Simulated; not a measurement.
Records of electronic-structure calculations.

### 3-layer alpha-Ga2S3 ferroelectric layer (AB) in a perpendicular field

The cell holds 15 atoms: 9 S and 6 Ga. Cell: a = 3.604 Å, b = 3.604 Å, c = 41.868 Å, α = 90.0°, β = 90.0°, γ = 120.0°. Regions: layer 1: alpha-Ga2S3 ferroelectric layer, 5 atoms (3 S and 2 Ga); layer 2: alpha-Ga2S3 ferroelectric layer, 5 atoms (3 S and 2 Ga); layer 3: alpha-Ga2S3 ferroelectric layer, 5 atoms (3 S and 2 Ga). Vacuum lies along c.

```
method                                     : plane-wave DFT, PBE-D3(BJ), built-in PAW (and 1 further level or step)
program                                    : unnamed code
settings of one run                        : cutoff 420 eV, 18×18×1 k-mesh, Fermi-Dirac occupations, smearing width 0.02585 eV, 3 layers, stack 3-layer alpha-Ga2S3 ferroelectric layer (AB), PAW set soft 2
cost                                       : 6 runs, 19 min in all on 8 threads of Arm Neoverse N1, shared host (the runs of this entry)
notes                                      : The program’s warnings: xc potential rough in thin density. There is no gap over 0.03 eV, with or without the field. Spin-orbit coupling is left out.
gap without field                          : none
work function, upper face                  : 6.79 eV
step between the vacuum levels             : 3.23 eV
equivalent conductor thickness, atoms held : 25.5 Å
```

The induced dipole equals that of a perfect conductor 25.51 Å thick, while the outer atoms lie 23.87 Å apart. The two faces differ: the vacuum level above lies 3.23 eV higher than the one below.

[Logs are printed without paths, hosts, clocks, repeated set-up lines and the standing remarks that a program may print on its own settings, such as how far it seeks lower states.]

[Hosts, paths, dates, database ids (printed as entryN), source tags and the programs' standing remarks are cut or masked in the printed files.]

[Maps of the electrostatic potential energy from the program leave out the sawtooth potential of an applied field or a dipole correction, so their vacuum need not be flat; planar profiles and work functions include it.]
